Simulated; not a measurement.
**ZnBr2 (model cell, started as fluorite): phonon inputs changed**

Which inputs matter for the phonons of ZnBr2 (model cell, started as fluorite), and which break the run?

Calculated with an electronic-structure code; DFT PBE, scalar-relativistic, plane waves, PAW.

The structure was built from a prototype and need not be the compound's stable phase.

### 1. The starting structure

Symmetry: Fm-3m, No. 225, cubic system. Conventional cell: a = 6.759 Å, b = 6.759 Å, c = 6.759 Å, α = 90.00°, β = 90.00°, γ = 90.00°. Zn has 8 Br at 2.93 Å nearest. Nearest to Br lie 4 Zn at 2.93 Å. Farther neighbours and most contacts between anions are not listed.

### 2. Modes at Γ

The cell comes from relaxations at this level that are not shown. The zone centre comes first: it holds the modes that light can see, as far as symmetry allows. No field response is asked, since the mesh shows no gap.

input.yaml

```yaml
crystal:
  lattice:
    - [0.0, 3.3795944812, 3.3795944812]
    - [3.3795944812, 0.0, 3.3795944812]
    - [3.3795944812, 3.3795944812, 0.0]
  atoms:
    - { symbol: Zn, position: [0.0, 0.0, 0.0] }
    - { symbol: Br, position: [0.25, 0.25, 0.25] }
    - { symbol: Br, position: [0.75, 0.75, 0.75] }
kpoints:
  mp_grid: { grid: [12, 12, 12] }
hamiltonian:
  xc: pbe
scf:
  occupations: { method: methfessel_paxton, width: 0.15 }
output:
  eigenvalues: true
phonons:
  method: dfpt
```

Launch:

```console
> dft run input.yaml --threads 4 --pin off --max-ram 7168MiB --backend cpu --events-out ev --progress --plain --runs-dir out
```

Numbers of over 12 decimals in the logs are rounded to 6 here.

What it wrote:

```text
zone centre: on kpoints.mp_grid the ground state, and the responses unless they are solved on pairs of k-points, stand on 163 of the mesh's 1728 k-points, reduced under 8 symmetry operations, with k and −k counted as one. Each operation leaves every solved displacement unchanged or reverses it
Engine: dft, aarch64-unknown-linux-gnu
Pseudopotentials: kind: paw
Pseudopotential: Zn, paw, valence charge 12, recommended cutoff 420 eV (normal), Zn.paw
Pseudopotential: Br, paw, valence charge 7, recommended cutoff 420 eV (normal), Br.paw
Functional definition: PBE
  parameter kappa = 0.804
  parameter beta = 0.066725
  exchange = pbe_x(kappa = kappa, mu = beta*pi^2/3)
  correlation = pbe_c(beta = beta)
Crystal: 3 atoms, lattice volume = 77.201 Å³
Basis set: ecut = 420 eV, 1459 PW (Γ), exchange–correlation on 64×64×64 points (8 copies of the dense FFT grid, shifted against one another)
Bands: 17, of which v1, the nominal top of the filled ones, is band 13 counted from 1 (12 counted from 0)
Symmetry: 48 space group operations
k-points: 163 of 1728 (irreducible under 8 space group operations, time reversal used)
Non-local potential: Zn, projectors of the file, l = 0: 2, l = 1: 2, l = 2: 3, l = 3: 1
Non-local potential: Br, projectors of the file, l = 0: 2, l = 1: 2, l = 2: 2
PAW form: soft (Blöchl's): semilocal exchange-correlation on the pseudo side does not see the compensation charge
PAW one-centre angular grid: Zn, 590 points (default); XC on 64 Gauss nodes
PAW one-centre angular grid: Br, 110 points (default); XC on 64 Gauss nodes
Initial density: superposition of atomic densities (neutral atoms: chi_scale 0, normalization atom), corrected by the library's trained network
Initial wavefunctions: pseudopotential atomic-orbital guess
Functional: x = pbe(κ = 0.804, μ = 0.219515), c = pbe(β = 0.066725)
SCF iter   1: F=—  HF=-8886.328439 eV  |F-HF|=—  |Δ(HF+E_count)|=         —  Δρ=2.68e-3  dr2=4.49e-3  ethr=1.77e-3  ⟨swp⟩=5.7  Hψ=14422  notcnv=0
preconditioner: auto → none  [insulator: Δε(μ)=0.154 eV  Ē_g=10.843 eV  σ=0.150 eV  W_gap=0.64  n_scr=14 (ndim 8)  ℏωp=21.5 eV  f_vac=0.061  D(μ)=0.24/eV (n_scr^D=0)  ε∞_Penn≈4.9]
SCF iter   2: F=—  HF=-8886.327165 eV  |F-HF|=—  |Δ(HF+E_count)|=   1.27e-3  S|Δr|=    0.00e0  Δρ=5.93e-4  dr2=3.73e-4  ethr=1.73e-5  ⟨swp⟩=2.2  Hψ=6389  notcnv=0
SCF iter   3: F=—  HF=-8886.327062 eV  |F-HF|=—  |Δ(HF+E_count)|=   1.03e-4  S|Δr|=    0.00e0  Δρ=2.77e-4  dr2=5.18e-5  ethr=1.43e-6  ⟨swp⟩=2.6  Hψ=5311  notcnv=0
SCF iter   4: F=—  HF=-8886.327136 eV  |F-HF|=—  |Δ(HF+E_count)|=   7.38e-5  S|Δr|=    0.00e0  Δρ=1.67e-4  dr2=3.39e-5  ethr=1.99e-7  ⟨swp⟩=2.0  Hψ=4592  notcnv=0
SCF iter   5: F=—  HF=-8886.327125 eV  |F-HF|=—  |Δ(HF+E_count)|=   1.13e-5  S|Δr|=    0.00e0  Δρ=5.24e-5  dr2=2.42e-6  ethr=1.30e-7  ⟨swp⟩=2.7  Hψ=4502  notcnv=0
SCF iter   6: F=—  HF=-8886.327126 eV  |F-HF|=—  |Δ(HF+E_count)|=   1.31e-6  S|Δr|=    0.00e0  Δρ=1.20e-5  dr2=2.14e-7  ethr=9.32e-9  ⟨swp⟩=2.3  Hψ=4786  notcnv=0
SCF iter   7: F=—  HF=-8886.327126 eV  |F-HF|=—  |Δ(HF+E_count)|=   1.06e-8  S|Δr|=    0.00e0  Δρ=6.87e-6  dr2=6.00e-8  ethr=8.22e-10  ⟨swp⟩=2.7  Hψ=4318  notcnv=0
SCF iter   8: F=—  HF=-8886.327126 eV  |F-HF|=—  |Δ(HF+E_count)|=   1.56e-8  S|Δr|=    0.00e0  Δρ=1.20e-6  dr2=1.70e-9  ethr=2.31e-10  ⟨swp⟩=2.8  Hψ=4877  notcnv=0
SCF iter   9: F=—  HF=-8886.327126 eV  |F-HF|=—  |Δ(HF+E_count)|=  5.18e-10  S|Δr|=    0.00e0  Δρ=1.67e-7  dr2=3.31e-11  ethr=6.53e-12  ⟨swp⟩=2.6  Hψ=4945  notcnv=0
SCF iter  10: F=-8886.327126 eV  HF=-8886.327126 eV  |F-HF|=7.28e-12  |Δ(HF+E_count)|=  1.64e-11  S|Δr|=    0.00e0  Δρ=5.19e-9  dr2=2.68e-14  ethr=1.00e-12  ⟨swp⟩=6.4  Hψ=14047  notcnv=0
SCF 1 converged in 10 iterations: F = -8886.327126 eV  dr2 = 2.68e-14
  greatest PAW one-centre occupation: 0.989 electrons in one spin orbital (limit 2), on the Zn atom at site 0 (counted from 0), in its partial waves of l = 2
DFPT response loops at Γ: preconditioner auto → Kerker (q_TF=auto, 2.276 Å⁻¹) (partly filled bands, converged f_vac=0.063); β = 1.00, the filter's whole step (`scf.mixing.beta` (0.50) is not read by the response loops under this deck's `scf.mixing.preconditioner`; to damp them name `kerker` or `kerker_dos`, under which they read `scf.mixing.beta`, and type it under 1.00, their step now; both keys bind the ground state too); Broyden in place of MSR1
SCF converged after 10 iterations
Stability not checked: this state was not tested for a lower state beside it, because cold or Methfessel-Paxton smearing, or corrected tetrahedra, fill the levels in a way that the test cannot read (fill_not_monotonic; see scf.lower_state_search)
Free energy (F): -8886.327126 eV
Harris-Foulkes:  -8886.327126 eV  (|F-HF|=7.28e-12)
Internal energy: -8886.329166 eV  (E = F + TS)
E sigma→0 (E₀):  -8886.327636 eV
Entropy (-TS):   0.002040 eV (0.680 meV/atom)
Fermi energy:    4.538012 eV
Step filling:    the computed levels leave a gap of 0.0000 eV = 0.0 smearing widths at the electron count; against every level under it full and every level over it empty, smearing changes F+E_penalty+E_count by +0.791 meV and its σ→0 estimate by +0.281 meV
--- Per-component energies (eV) ---
  E_band       = -34.614659
  E_kinetic    = 395.634556
  E_local      = -2434.370275  (includes V_loc(G=0)·N_el)
  E_nonlocal   = 760.681983
  E_hartree    = 964.544798
  E_xc         = -662.481503
  E_vxc        = -254.369739  (∫ρ·V_xc dr)
  E_paw        = -6327.698831  (= ΣΔE_a)
  E_vpaw       = -431.280370  (= ΣTr[D̂ρ^β])
  E_aug_tail   = -0.000411  (compensation charges beyond the density's cutoff)
  E_ewald      = -1582.639484
  E_smearing   = 0.002040  (= −TS)
  E_closure    = 0.000000  (closes the sum)
  Σ components = -8886.327126   (vs F -8886.327126, Δ=0.00e0)
--- Band table (eV; the first three rows and the last of 163) ---
  k-point 0: bands = [... 9 lower, 1.8792, 3.4241, 3.4241, 3.4241, 4.0783, 8.7182, 8.7182, 8.7182]
  k-point 1: bands = [... 9 lower, 1.8765, 2.9364, 3.3690, 3.3690, 4.6535, 8.7646, 8.8171, 8.8171]
  k-point 2: bands = [... 9 lower, 1.8730, 2.4386, 3.2188, 3.2188, 5.4155, 8.9890, 9.1043, 9.1043]
  k-point 162: bands = [... 9 lower, 2.0945, 2.0945, 4.3309, 4.3703, 6.2067, 10.3599, 11.0918, 11.0918]
--- Phonons (Γ-DFPT): 2 representative perturbations + reference, on 163 of 1728 k-points (Σ response iterations 7) ---
  k mesh reduced under 8 symmetry operations, with k and −k counted as one. Each operation leaves every solved displacement unchanged or reverses it
  ASR residual: 2.056e-5 → 0.000e0 eV/Å²; symmetrization residual: 9.956e-7 eV/Å²
  ASR residual per site (eV/Å²): 1.01e-5 2.06e-5 2.06e-5
  Γ frequencies (cm⁻¹): -76.51 -76.51 -76.51 0.00 0.00 0.00 112.21 112.21 112.21
  non-analytic LO–TO correction: not included (Born effective charges unavailable; polar crystals: no LO–TO splitting at Γ)
```

It took 18 s on 4 threads of Arm Neoverse V2, shared host; peak memory 0.9 GiB; 66 s of CPU time.

Numbers from this step:

* volume per atom: 25.73 Å³
* gap on the k-mesh: 0 eV
* sum-rule residual before enforcement: 2.06e-5 eV/Å²
* point group: m-3m
* highest optical mode at the zone centre (no LO-TO term): 112.2 cm⁻¹
* lowest optical zone-centre mode: -76.51 cm⁻¹

Patterns of degenerate modes are one choice out of their space. The modes at Γ (shares of kinetic energy by element, %) (negative means imaginary):

```csv
mode,frequency (cm⁻¹),symmetry,Zn %,Br %
1,-76.5,T1u,71,29
2,-76.5,T1u,71,29
3,-76.5,T1u,71,29
4,0.0,acoustic,29,71
5,0.0,acoustic,29,71
6,0.0,acoustic,29,71
7,112.2,T2g,0,100
8,112.2,T2g,0,100
9,112.2,T2g,0,100
```

Displacements in mode 3 (-76.5 cm⁻¹), the largest set to 1:
```
Zn1  0.00  0.00  1.00
Br2  0.00  0.00 -0.41
Br3  0.00  0.00 -0.41
```

Displacements in mode 9 (112.2 cm⁻¹), the largest set to 1:
```
Zn1  0.00  0.00  0.00
Br2  1.00  0.75 -0.02
Br3 -1.00 -0.75  0.02
```

Before it was imposed, the acoustic sum rule was missed by 2.1e-5 eV/Å². Small misses are needed for a sound result but don't prove that mesh and cutoff are converged. The lowest optical mode is imaginary, 76.5i cm⁻¹, so the energy falls along it.

### 3. Response at finite wavevector

Stability and thermal properties need the whole zone. Linear response on a 4×4×4 q mesh gives force constants as far as a supercell of that size would.

input.yaml, as its differences from that of step 2:

```diff
@@ -19 +19,8 @@
   method: dfpt
+  qmesh: [4, 4, 4]
+  temperatures: { t_max: 1000, t_step: 50 }
+  qpath:
+    path:
+      - [[0.0, 0.0, 0.0], [0.5, 0.0, 0.5], [0.625, 0.25, 0.625]]
+      - [[0.375, 0.375, 0.75], [0.0, 0.0, 0.0], [0.5, 0.5, 0.5], [0.5, 0.25, 0.75], [0.5, 0.0, 0.5]]
+    npoints: 10
```

What it wrote:

```text
Warning: phonons: the dynamical matrix that this run interpolates holds no multipole term above the dipole-dipole one, and a site of this crystal is no centre of inversion, so its interpolated transverse optical and acoustic branches and sound speeds can stay off near Gamma, and the density of states and the thermodynamics with them. What a run solves at a wave vector of phonons.qpoints, Gamma apart, where the deck admits one, is free of this, and under fd what a larger phonons.supercell samples
[...]
Crystal: 3 atoms, lattice volume = 77.201 Å³
Basis set: ecut = 420 eV, 1459 PW (Γ), exchange–correlation on 64×64×64 points (8 copies of the dense FFT grid, shifted against one another)
Bands: 17, of which v1, the nominal top of the filled ones, is band 13 counted from 1 (12 counted from 0)
Symmetry: 48 space group operations
k-points: 72 of 1728
[...]
SCF iter   1: F=—  HF=-8886.328474 eV  |F-HF|=—  |Δ(HF+E_count)|=         —  Δρ=2.70e-3  dr2=4.55e-3  ethr=1.77e-3  ⟨swp⟩=5.6  Hψ=6353  notcnv=0
[...]
SCF iter  10: F=-8886.327126 eV  HF=-8886.327126 eV  |F-HF|=0.00e0  |Δ(HF+E_count)|=  1.27e-11  S|Δr|=    0.00e0  Δρ=4.85e-9  dr2=2.11e-14  ethr=1.00e-12  ⟨swp⟩=6.3  Hψ=6199  notcnv=0
SCF 1 converged in 10 iterations: F = -8886.327126 eV  dr2 = 2.11e-14
[...]
iter 1 solved again at ethr=2.07e-6 eV; its pass at ethr=3.10e-3 eV (dr2=5.38e-4 eV) is discarded
SCF iter   1: F=—  HF=-8886.327126 eV  |F-HF|=—  |Δ(HF+E_count)|=         —  Δρ=2.90e-6  dr2=2.17e-9  ethr=2.07e-6  ⟨swp⟩=3.2  Hψ=9757  notcnv=0
eigensolver tolerance schedule: the retry pair's looser diagonalisation over-reported the residual by 247718.37 of it (diagonalisation noise at an unbounded share of the residual, at the tolerance the schedule requests for it); recorded, not acted on — ethr = c·dr2/N_el stays at c = 1.0e-1
[...]
SCF iter   2: F=—  HF=-8886.327126 eV  |F-HF|=—  |Δ(HF+E_count)|=   1.50e-7  S|Δr|=    0.00e0  Δρ=2.89e-6  dr2=3.32e-9  ethr=8.36e-12  ⟨swp⟩=4.6  Hψ=4220  notcnv=0
[...]
SCF iter   8: F=-8886.327126 eV  HF=-8886.327126 eV  |F-HF|=0.00e0  |Δ(HF+E_count)|=  3.64e-12  S|Δr|=    0.00e0  Δρ=8.44e-8  dr2=1.87e-12  ethr=1.00e-12  ⟨swp⟩=2.6  Hψ=2428  notcnv=0
SCF 2 converged in 8 iterations: F = -8886.327126 eV  dr2 = 1.87e-12
phonons: the bands overlap, so this run is a metal and interpolates without the dipole-dipole term. If the crystal is really an insulator or semiconductor, its LO-TO splitting is missing
NSCF: frozen V_eff on 72 k-points
[...]
DFPT response loops at q = (0, 0, 0) (fractional): preconditioner auto → Kerker (q_TF=auto, 2.276 Å⁻¹) (partly filled bands, converged f_vac=0.063); β = 1.00, the filter's whole step (`scf.mixing.beta` (0.50) is not read by the response loops under this deck's `scf.mixing.preconditioner`; to damp them name `kerker` or `kerker_dos`, under which they read `scf.mixing.beta`, and type it under 1.00, their step now; both keys bind the ground state too); Broyden in place of MSR1
[...]
SCF converged after 10 iterations
[...]
Free energy (F): -8886.327126 eV
[...]
Internal energy: -8886.329166 eV  (E = F + TS)
E sigma→0 (E₀):  -8886.327636 eV
Entropy (-TS):   0.002040 eV (0.680 meV/atom)
Fermi energy:    4.538012 eV
[...]
--- Band table (eV; the first three rows and the last of 72) ---
  k-point 0: bands = [... 9 lower, 1.8792, 3.4241, 3.4241, 3.4241, 4.0783, 8.7182, 8.7182, 8.7182]
  k-point 1: bands = [... 9 lower, 1.8765, 2.9364, 3.3690, 3.3690, 4.6535, 8.7646, 8.8171, 8.8171]
  k-point 2: bands = [... 9 lower, 1.8730, 2.4386, 3.2188, 3.2188, 5.4155, 8.9890, 9.1043, 9.1043]
  k-point 71: bands = [... 9 lower, 2.0945, 2.0945, 4.3309, 4.3703, 6.2067, 10.3599, 11.0918, 11.0918]
--- Phonons (Γ-DFPT): 2 representative perturbations + reference (Σ response iterations 7) ---
  ASR residual: 1.969e-5 → 0.000e0 eV/Å²; symmetrization residual: 9.958e-7 eV/Å²
  ASR residual per site (eV/Å²): 9.95e-6 1.97e-5 1.97e-5
  Γ frequencies (cm⁻¹): -76.51 -76.51 -76.51 0.00 0.00 0.00 112.21 112.21 112.21
--- Phonons (arbitrary-q DFPT): 8 irreducible q on the 4×4×4 mesh ---
  q = [0.0000, 0.0000, 0.0000] (star 1, of the zone-centre solve; hermiticity 9.49e-7, symmetrization 5.50e-12): -76.51 -76.51 -76.51 -0.00 0.00 0.00 112.21 112.21 112.21
  q = [0.0000, 0.0000, 0.2500] (star 8, 2 solved perturbations on 936 of 1728 k-point pairs; hermiticity 7.46e-7, symmetrization 1.35e-7): -77.67 -77.67 -30.36 51.27 51.27 107.03 109.11 109.11 124.42
[...]
q = [0.0000, 0.2500, 0.2500] (star 6, 4 solved perturbations in 1608 linear systems a pass and spin channel, the states on 510 of 1728 k-point pairs; hermiticity 1.67e-6, symmetrization 2.30e-8): -88.83 -88.83 -59.88 -59.88 -33.30 97.16 130.69 132.18 132.18
[...]
sum rule: each row above includes the acoustic sum rule's correction from the zone centre's row sums; it moved no ω² by more than (0.26 cm⁻¹)²
  mesh force constants: q→R imaginary residual 2.03e-17; ASR residual 1.969e-5 → 0.000e0 eV/Å²; symmetrization residual 1.776e-15 eV/Å²
  interpolated dispersion: 62 rows × 9 modes
  density of states and harmonic sums: on the 16×16×16 q-mesh, interpolated from the force constants of a 4×4×4 supercell (no non-analytic term)
  largest difference from the sums on the solved wave vectors: F 2.55e-2 eV, S 2.97e-5 and C_V 5.79e-6 eV/K
  zero-point energy: 0.032463 eV/cell   skipped modes (ω ≤ 0): 608, of them read as no rigid motion or as one in doubt: 605 (4.216e0 modes/cell left out, lowest -145.49 cm⁻¹)   left out of the sums: 4.69e-1 of the cell's modes: C_V's classical limit lies that fraction below 3 k_B per atom; for a crystal, a wire or a layer, F and S can be off by more, and a phonons.interpolated_qmesh denser along its periods is the remedy for the sampling
```

The job ended after 9.3 min (4 threads; peak memory 4 GiB).

This step gave:

- sum-rule residual before enforcement: 1.97e-5 eV/Å²
- lowest frequency on the path: -145.5 cm⁻¹
- highest frequency on the path or at a solved wavevector: 160.9 cm⁻¹
- lowest mode on the q mesh (acoustic modes at Γ apart): -145.5 cm⁻¹

Frequencies (cm⁻¹) solved at each irreducible wavevector; negative means imaginary. Frequencies by wavevector, by row:

```csv
q in reciprocal lattice units,star,mode 1,mode 2,mode 3,mode 4,mode 5,mode 6,mode 7,mode 8,mode 9
0 0 0,1,-76.5,-76.5,-76.5,0,0,0,112.2,112.2,112.2
0 0 0.25,8,-77.7,-77.7,-30.4,51.3,51.3,107,109.1,109.1,124.4
0 0 -0.5,4,-81.2,-81.2,-47.8,85.3,85.3,96.5,96.5,103.5,120.1
0 0.25 0.25,6,-88.8,-88.8,-59.9,-59.9,-33.3,97.2,130.7,132.2,132.2
0 0.25 -0.5,24,-105.2,-84,-82.9,-58,-53.4,94.4,132.1,134.5,147.8
0 0.25 -0.25,12,-101.1,-76.8,-76.6,33.7,57.9,86.5,108.1,122.1,145.5
0 -0.5 -0.5,3,-145.5,-104.3,-104.3,-81,-81,124.8,144.4,144.4,160.9
0.25 -0.5 -0.25,6,-127.3,-119.7,-79.1,-43.4,-43.4,103.1,103.1,152.9,155.2
```

Symmetry leaves 8 wavevectors to solve. The lowest mode among them, the acoustic zeros apart, lies at q = (0, -0.5, -0.5) and is imaginary, 145.5i cm⁻¹, so the energy falls along it.

(Continued in part 2 of 2.)

[Logs are printed without paths, hosts, clocks, repeated set-up lines and the standing remarks that a program may print on its own settings, such as how far it seeks lower states.]

[Hosts, paths, dates, database ids (printed as entryN), source tags and the programs' standing remarks are cut or masked in the printed files.]
